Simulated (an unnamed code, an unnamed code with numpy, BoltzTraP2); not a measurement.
# Band extrema and thermoelectric coefficients of Na3SeBr (invented, antiperovskite type), part 4 of 4

Wanted: the gap, valleys, effective masses and constant-relaxation-time transport of Na3SeBr (invented, antiperovskite type).

unnamed code; DFT LDA, scalar-relativistic, plane waves, PAW.

So far, gap on the ground-state mesh (eV): step 2 (a first look on a coarse mesh) 1.81; step 3 (relaxation) 2.24; step 5 (tighter thresholds) 2.24; step 7 (curvature at the band edges) 2.24. Also hole density-of-states mass at 300 K (m_e): step 8 (Boltzmann transport at constant relaxation time) 5.6.

## Step 9: The same bands in BoltzTraP2

A public code on the same bands checks the own sums.

This step: DFT LDA, scalar-relativistic, plane waves, PAW; rigid bands, constant relaxation time (BoltzTraP2 26.3.1).

Run with:

```
$ btp2 -vv -n 4 interpolate -m 8 -e -0.11 -E 0.11 boltztrap.boltztrap
$ btp2 -vv -n 4 integrate interpolation.bt2 300:1000:300
```

Numbers of over 12 decimals in the logs are rounded to 6 here.

The log of the run:

```text
[... loader messages cut ...]
INFO    │ successfully loaded a VASP calculation
INFO    │ Fermi energy: 0.087928
INFO    │ Number of independent second-order linear response tensors: 1
INFO    │ Nvalence (before BANDANA) = 50.0
INFO    │ BANDANA output
INFO    │ 19 -0.019354 0.00258777 True
INFO    │ 20 -0.019354 0.010251 True
INFO    │ 21 -0.0045724 0.011922 True
INFO    │ 22 0.010279 0.046835 True
INFO    │ 23 0.016328 0.046835 True
INFO    │ 24 0.016328 0.046835 True
INFO    │ 25 0.129019 0.259426 True
INFO    │ Nvalence (after BANDANA chops off low and high lying bands) = 12.0
INFO    │ there are 56 irreducible k points in the input
INFO    │ 448 irreducible k points have been requested
INFO    │ 48 unique rotations
INFO    │ 21504 total k points in the sphere
INFO    │ 605 irreducible k points have been generated
INFO    │ the interpolation took 0.0391 s
INFO    │ about to save the results to <dir>
INFO    │ saving the results took 0.0296 s
INFO    │ successfully loaded a BT2 calculation
INFO    │ Fermi energy: 0.087928
INFO    │ sucessfully loaded interpolation.bt2
INFO    │ rebuilding the bands took 0.0814 s
INFO    │ computing the DOS took 0.153 s
INFO    │ smoothing the DOS took 0.000479 s
INFO    │ Temperatures: [300. 600. 900.]
INFO    │ Fermi level from DFT: 0.087928
INFO    │ Refined Fermi level: 0.087936
INFO    │ Intrinsic chemical potential for each T: [0.08793614 0.08793614 0.08793614]
INFO    │ Chemical potentials: [0.00703498 0.00750948 0.00798397 0.00845846 0.00893296 0.00940745
INFO    │  ...
INFO    │ computing the FD moments took 0.106 s
INFO    │ trace output file: interpolation.trace
INFO    │ conductivity/seebeck output file: interpolation.condtens
INFO    │ Hall coefficient output file: interpolation.halltens
INFO    │ JSON output file: interpolation.btj
```

The job ended after 3.6 s (4 threads of Arm Neoverse V2, shared host; peak memory 0.49 GiB).

Resolved: 1.6 or more steps of the interpolation mesh to the thermal or Fermi wavevector, and some 400 points in the thermal shell; interpolated between the rows of .condtens and .halltens to the stated doping; x, y and z agree. Transport, by row:

```
T (K)  doping (cm^-3, + holes)  mu - E_VBM (eV)  S x (uV/K)  sigma/tau x (1/(Ω m s))  kappa_e/tau x (W/(m K s))  R_H xyz, B along z (cm³/C)  resolved by the mesh
  300                 -1.00e21            3.185       -17.1                  5.53e19                    4.18e14                    -0.00641                   yes
  300                 -3.00e20            2.725       -27.9                  2.12e19                    1.58e14                      -0.021                    no
  300                 -1.00e20            2.489       -37.2                  8.37e18                    5.56e13                     -0.0615                    no
  300                 -3.00e19            2.356         -92                  2.84e18                    1.81e13                      -0.201                    no
  300                 -1.00e19            2.287      -146.6                  9.64e17                    6.14e12                      -0.626                    no
  300                 -1.00e18            2.206      -326.4                  9.75e16                    5.69e11                       -6.41                    no
  300                  1.00e18           0.1506       722.5                  8.87e15                    5.70e10                        10.8                   yes
  300                  1.00e19           0.0908       524.6                  8.87e16                    5.73e11                        1.08                   yes
  300                  3.00e19           0.0619       430.7                  2.66e17                    1.72e12                       0.358                   yes
  300                  1.00e20            0.029       329.7                  8.79e17                    5.77e12                       0.107                   yes
  300                  3.00e20          -0.0041       242.9                  2.59e18                    1.75e13                      0.0354                   yes
  300                  1.00e21          -0.0494       163.3                  8.22e18                    5.82e13                     0.00985                   yes
  600                 -1.00e21             3.18       -21.9                  5.60e19                    8.17e14                    -0.00625                   yes
  600                 -3.00e20            2.719       -45.7                  2.13e19                    3.01e14                     -0.0209                   yes
  600                 -1.00e20             2.48       -78.6                  8.06e18                    1.08e14                      -0.063                   yes
  600                 -3.00e19            2.335      -149.3                  2.70e18                    3.16e13                      -0.205                    no
  600                 -1.00e19            2.249      -230.4                  9.24e17                    1.05e13                       -0.62                   yes
  600                 -1.00e18            2.116      -421.2                  9.36e16                    1.04e12                       -6.24                   yes
  600                  1.00e18           0.3692       842.2                  7.41e15                    7.60e10                        8.12                   yes
  600                  1.00e19             0.25         644                  7.41e16                    7.62e11                       0.811                   yes
  600                  3.00e19            0.193       549.5                  2.22e17                    2.28e12                        0.27                   yes
  600                  1.00e20             0.13       446.6                  7.38e17                    7.57e12                      0.0803                   yes
  600                  3.00e20            0.071       354.1                  2.20e18                    2.24e13                      0.0262                   yes
  600                  1.00e21           0.0018       256.8                  7.14e18                    7.13e13                     0.00727                   yes
  900                 -1.00e21            3.172       -31.7                  5.57e19                    1.18e15                    -0.00625                   yes
  900                 -3.00e20            2.709       -66.6                  2.11e19                    4.29e14                     -0.0209                   yes
  900                 -1.00e20            2.463      -115.1                  7.88e18                    1.51e14                     -0.0631                   yes
  900                 -3.00e19              2.3      -195.2                  2.56e18                    4.43e13                      -0.208                   yes
  900                 -1.00e19            2.192        -282                  8.76e17                    1.46e13                      -0.624                   yes
  900                 -1.00e18            2.003      -476.4                  8.86e16                    1.45e12                       -6.25                   yes
  900                  1.00e18           0.6129       888.2                  6.44e15                    7.08e10                        6.07                   yes
  900                  1.00e19           0.4343       689.9                  6.44e16                    7.08e11                       0.606                   yes
  900                  3.00e19           0.3489       595.3                  1.93e17                    2.12e12                       0.202                   yes
  900                  1.00e20            0.255       491.7                  6.42e17                    7.06e12                      0.0601                   yes
  900                  3.00e20           0.1683       397.6                  1.92e18                    2.10e13                      0.0197                   yes
  900                  1.00e21           0.0698       295.5                  6.29e18                    6.83e13                     0.00553                   yes
```

Where its mesh resolves the carriers it lies within 7 µV/K of the own sums, in the mean over directions.

## Step 10: Transport again, with the gap or the interpolation changed

Another number of star functions tests whether the interpolation has settled.

This step: DFT LDA, scalar-relativistic, plane waves, PAW (unnamed code with numpy post-processing).

This step gave:

* hole density-of-states mass at 300 K: 5.59 m_e, all valleys
* electron density-of-states mass at 300 K: 0.27 m_e, all valleys; rough where light

Mean of the diagonal. The Seebeck coefficient by n-type doping:

```csv
n-type doping (cm^-3),300 K (μV/K),600 K (μV/K),900 K (μV/K)
1.0e17,-521,-616,-673
1.0e18,-325,-418,-475
3.0e18,-235,-326,-382
1.0e19,-146,-228,-281
3.0e19,-83.5,-148,-196
1.0e20,-41.9,-81.7,-117
3.0e20,-22.8,-45.1,-66.4
1.0e21,-10.3,-20.5,-
```

Mean of the diagonal. Table of Seebeck coefficient by p-type doping:

| p-type doping (cm^-3) | 300 K (μV/K) | 600 K (μV/K) | 900 K (μV/K) |
| --- | --- | --- | --- |
| 1.0e17 | 923 | 1041 | 1087 |
| 1.0e18 | 725 | 843 | 888 |
| 3.0e18 | 630 | 748 | 794 |
| 1.0e19 | 527 | 644 | 690 |
| 3.0e19 | 433 | 550 | 595 |
| 1.0e20 | 332 | 447 | 492 |
| 3.0e20 | 244 | 354 | 398 |
| 1.0e21 | 163 | 257 | 296 |

Settings: bands on 10×10×10 points, 922 star functions (12 a point), sums on 90×90×90; no shift of the gap.

For p-type 1e18 cm⁻³ at 900 K the Seebeck coefficient goes from 888 to 888 µV/K.

## Step 11: What came out

| Quantity | Value |
| --- | --- |
| gap | 2.236 eV, direct |
| valence-band maximum | Γ |
| conduction-band minimum | Γ |
| electron masses (mₑ) | 0.275, 0.275, 0.275 |
| hole masses along [100], from the top branch down (mₑ) | 2.79, 2.79, 0.383 |
| hole masses along [111], from the top branch down (mₑ) | 3.25, 3.25, 0.369 |
| Seebeck coefficient at 300 K, n-type 1e19 cm⁻³ (x, y, z) | -146, -146, -146 µV/K |
| Seebeck coefficient at 300 K, p-type 1e19 cm⁻³ (x, y, z) | 527, 527, 527 µV/K |

**Reading.** Na3SeBr (invented, antiperovskite type) has a direct gap of 2.24 eV at this level, from Γ to Γ, with conductivity masses of 0.28 mₑ (from the curvature) for electrons and 3.2 mₑ (thermal average) for holes. The conduction valley is nearly isotropic. The valence top is 3-fold degenerate, so holes have several branches whose masses depend on direction. Spin–orbit coupling, left out here, would split a branch off, which lowers the hole density of states and the p-type Seebeck coefficient. At 1e20 cm⁻³ and 300 K the power factor over τ is larger for holes, by a factor of 6.7; equal relaxation times are assumed, which favours heavy bands. BoltzTraP2 and the finer own interpolation differ by 0 µV/K in the median over 29 shared points, 7 at most. Between 1e17 and 1e18 cm⁻³ the Seebeck coefficient of holes falls by 198 µV/K, the (k/e) ln 10 = 198 µV/K a decade of a non-degenerate gas. Semilocal functionals usually give gaps that are too small, and light masses that are too light along with them. Spin–orbit coupling is left out, which can shift and split bands of the heavier elements. The structure was built on a prototype and is not known to exist; its stability against other structures was not tested. A zone-centre mode is imaginary: this structure is unstable and would distort.

[Launcher and loader lines and one remark on files are left out of these logs.]

[Logs are printed without paths, hosts, clocks, repeated set-up lines and the standing remarks that a program may print on its own settings, such as how far it seeks lower states.]

[Hosts, paths, dates, database ids (printed as entryN), source tags and the programs' standing remarks are cut or masked in the printed files.]
